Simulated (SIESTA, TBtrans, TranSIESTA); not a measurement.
# Transport through Sb chain with two Si atoms in line (relaxed at zero bias, lead layers held), part 4 of 4

Aim: how much does the transmission of Sb chain with two Si atoms in line (relaxed at zero bias, lead layers held) hang on the level of theory, and what does each level cost? The current runs along the third cell vector; the first and last atoms are layers of the leads.

SIESTA 5.4.2, TranSIESTA 5.4.2 and TBtrans 5.4.2; PBE, numerical atomic orbitals (DZP), PseudoDojo norm-conserving files converted to PSML; other levels are named step by step (the session's first sound run).

So far, transmission at the Fermi level: step 5 (T(E) at 0 V, case PBE, DZP) 1.45; step 7 (T(E) at 0 V, case basis TZP, energy shift 0.002 Ry) 1.44; step 9 (T(E) at 0 V, case basis SZP) 1.50; step 11 (transmission at zero bias, case functional LDA) 1.47.

**13. Transmission at zero bias, case basis DZ**

This step: PBE, numerical atomic orbitals (DZ), PseudoDojo norm-conserving files converted to PSML; open system by non-equilibrium Green functions (TBtrans 5.4.2).

TBT.fdf

```
TS.Voltage 0 eV
%block TBT.k
  1 0 0 0.0
  0 1 0 0.0
  0 0 1 0.0
%endblock TBT.k
%block TBT.Contour.line
  from -2.0125 eV to 2.0125 eV
  delta 0.025 eV
  method mid-rule
%endblock TBT.Contour.line
TBT.T.Bulk true
TBT.DOS.Gf true
TBT.T.Eig 3
TBT.Elecs.Eta 0.0001 eV
TBT.DOS.A true
TBT.Current.Orb true
%include DEV.fdf
```

On the command line:

```console
> OMP_NUM_THREADS=1 mpirun -n 2 tbtrans TBT.fdf > dz.tbt0.out
```

Output:

```text
[set-up: chosen lines alone; mixer, timer, moment and ruler lines and repeats of a warning are left out throughout]
                           *  WELCOME TO TBtrans  *
reinit: Reading from file TBT.fdf
reinit: System Label: DEV
tbt: Number of transport k-points = 1
tbt: Electronic temperature (reference)             =  300.0000 K
tbt: No applied bias
tbt:           >> Electrodes <<
tbt: >> Left
tbt:   Chemical shift                               =    0.000000 eV
tbt:   Electronic temperature                       =  300.000000 K
[...]
tbt:   Chemical shift                               =    0.000000 eV
tbt:   Electronic temperature                       =  300.000000 K
tbt:   Electrode self-energy imaginary Eta          =  0.1000E-03 eV
ts:              >> TBtrans contour <<
 Left principal cell is perfect!
 Right principal cell is perfect!
Region (6): [A]-device
  [ 4 -- 9 ]
  [ 1 -- 3 ]
  [ 4 -- 5 ]
  [ 10 -- 12 ]
  [ 8 -- 9 ]
Region (4): [TRI] device region
tbt: [memory] sum of electrode and sparse: 404.016 kB
tbt: Estimated file size of DEV.TBT.nc: 1.949 MB
[...]
Currents (ensure entire Fermi function window):
Left -> Right, V [V] / I [A]:  0.00000     V /  0.00000     A
Left -> Right, V [V] / P [W]:  0.00000     V /  0.00000     W
```

The job ended after 1.5 s (2 MPI ranks of Arm Neoverse V2, shared host; peak memory 0.19 GiB).

One spin. Transmission against energy, zero at the Fermi level:

| energy (eV) | transmission |
| --- | --- |
| -2.000 | 0.670 |
| -1.900 | 0.664 |
| -1.800 | 0.658 |
| -1.700 | 0.842 |
| -1.600 | 2.01 |
| -1.525 | 2.64 |
| -1.500 | 2.58 |
| -1.400 | 2.14 |
| -1.300 | 1.95 |
| -1.200 | 1.97 |
| -1.100 | 2.13 |
| -1.000 | 2.37 |
| -0.900 | 2.56 |
| -0.850 | 2.58 |
| -0.800 | 2.54 |
| -0.700 | 2.31 |
| -0.600 | 2.02 |
| -0.500 | 1.77 |
| -0.400 | 1.59 |
| -0.300 | 1.48 |
| -0.200 | 1.42 |
| -0.100 | 1.40 |
| 0.000 | 1.42 |
| 0.100 | 1.47 |
| 0.200 | 1.57 |
| 0.300 | 1.70 |
| 0.400 | 1.88 |
| 0.500 | 2.09 |
| 0.600 | 2.31 |
| 0.700 | 2.48 |
| 0.800 | 2.55 |
| 0.825 | 2.56 |
| 0.900 | 2.52 |
| 1.000 | 2.42 |
| 1.100 | 2.28 |
| 1.200 | 2.15 |
| 1.300 | 2.05 |
| 1.400 | 1.98 |
| 1.500 | 1.94 |
| 1.600 | 1.93 |
| 1.700 | 1.92 |
| 1.800 | 1.83 |
| 1.900 | 0.847 |
| 2.000 | 0.883 |

The conductance is 1.42 G0, 2.5 % under that of the case PBE, DZP. The largest eigenchannels at the Fermi level pass 0.52, 0.45 and 0.45.

**14. Levels compared**

This step: transmission of one junction over levels of basis, functional and code, with cost (SIESTA post-processed).

The levels are set side by side. They share one geometry, unless a row names other leads, so they differ by the settings that each row names.

Times from shared hosts. Ladder, by row:

```
                           level  program  T at E_F, sum over listed spins  conductance (G0)  r.m.s. of T(E) from the first row  core-minutes, all zero-bias steps
                        PBE, DZP  TBtrans                             1.45             1.456                                  0                               1.31
basis TZP, energy shift 0.002 Ry  TBtrans                            1.436             1.441                            0.01858                               2.13
                       basis SZP  TBtrans                            1.499             1.505                            0.05922                               1.06
                  functional LDA  TBtrans                            1.469             1.475                            0.04048                               0.85
                        basis DZ  TBtrans                            1.415              1.42                             0.3601                               0.97
```

1e-10 stands for smaller values and for energies where a level's lead has no channel. Transmission against energy, zero at the Fermi level:

```
energy (eV)  PBE, DZP  basis TZP, energy shift 0.002 Ry  basis SZP  functional LDA  basis DZ
     -2.000     0.712                             0.714      0.748           0.711     0.670
     -1.800     0.694                             0.695      0.735           0.694     0.658
     -1.600     0.702                             0.697      0.769           0.677      2.01
     -1.400      2.37                              2.30       2.56            2.20      2.14
     -1.350      2.64                              2.62       2.70            2.59      2.01
     -1.325      2.64                              2.64       2.65            2.65      1.97
     -1.200      2.29                              2.31       2.28            2.36      1.97
     -1.000      2.30                              2.28       2.35            2.31      2.37
     -0.800      2.60                              2.59       2.66            2.60      2.54
     -0.600      2.18                              2.18       2.20            2.23      2.02
     -0.400      1.66                              1.66       1.69            1.71      1.59
     -0.200      1.45                              1.44       1.49            1.47      1.42
      0.000      1.45                              1.44       1.50            1.47      1.42
      0.200      1.65                              1.63       1.71            1.66      1.57
      0.400      2.07                              2.04       2.14            2.07      1.88
      0.600      2.53                              2.51       2.60            2.54      2.31
      0.675      2.60                              2.59       2.67            2.62      2.44
      0.700      2.61                              2.59       2.67            2.63      2.48
      0.800      2.53                              2.53       2.57            2.55      2.55
      1.000      2.17                              2.17       2.19            2.19      2.42
      1.200      1.88                              1.89       1.89            1.89      2.15
      1.400      1.75                              1.76       1.75            1.75      1.98
      1.600      1.70                              1.72       1.70            1.70      1.93
      1.800      1.62                              1.65       1.62            1.61      1.83
      2.000     0.976                             0.981      0.969           0.988     0.883
```

**15. What came out**

* conductance, PBE, DZP: 1.46 G₀
* conductance, basis TZP, energy shift 0.002 Ry: 1.44 G₀
* conductance, basis SZP: 1.50 G₀
* conductance, functional LDA: 1.47 G₀
* conductance, basis DZ: 1.42 G₀
* largest force component left on a free atom in the relaxation shown, at its settings: 0.0362 eV/Å

**Reading.** The conductance is 1.46 G0 by PBE, DZP and spans 1.42 (basis DZ) to 1.50 G0 (basis SZP) over the 5 levels of the ladder counted here; side tests aren't counted. So the choice hardly matters here. In the case PBE, DZP the junction passes 49 % of what the lead's channels allow. Among rungs that give a conductance the cost spans 0.85 to 2.1 core-minutes on shared hosts, where costs within about 30 % count as alike and the number of cycles enters too; among the ladder's rungs the cheapest within 10 % of the conductance by PBE, DZP is functional LDA, basis DZ or basis SZP, a match at the Fermi level that need not hold over the whole curve. The open region's charge is off by over 0.1 electron in 2 of the runs shown, so levels there can be shifted. The leads are evenly spaced chains of single atoms, an idealisation: real ones can dimerise or buckle, and some carry moments. Of the session's 20 records, 7 are not shown: repeated electrode runs and relaxations, cycles of the same form as earlier ones, some side tests of settings, or summaries that rest on unsound runs.

[Logs are printed without paths, hosts, clocks, repeated set-up lines and the standing remarks that a program may print on its own settings, such as how far it seeks lower states.]

[Hosts, paths, dates, database ids (printed as entryN), source tags and the programs' standing remarks are cut or masked in the printed files.]

[The hand estimate by Mott's formula is printed only where it lies within 25 % of the full integral.]
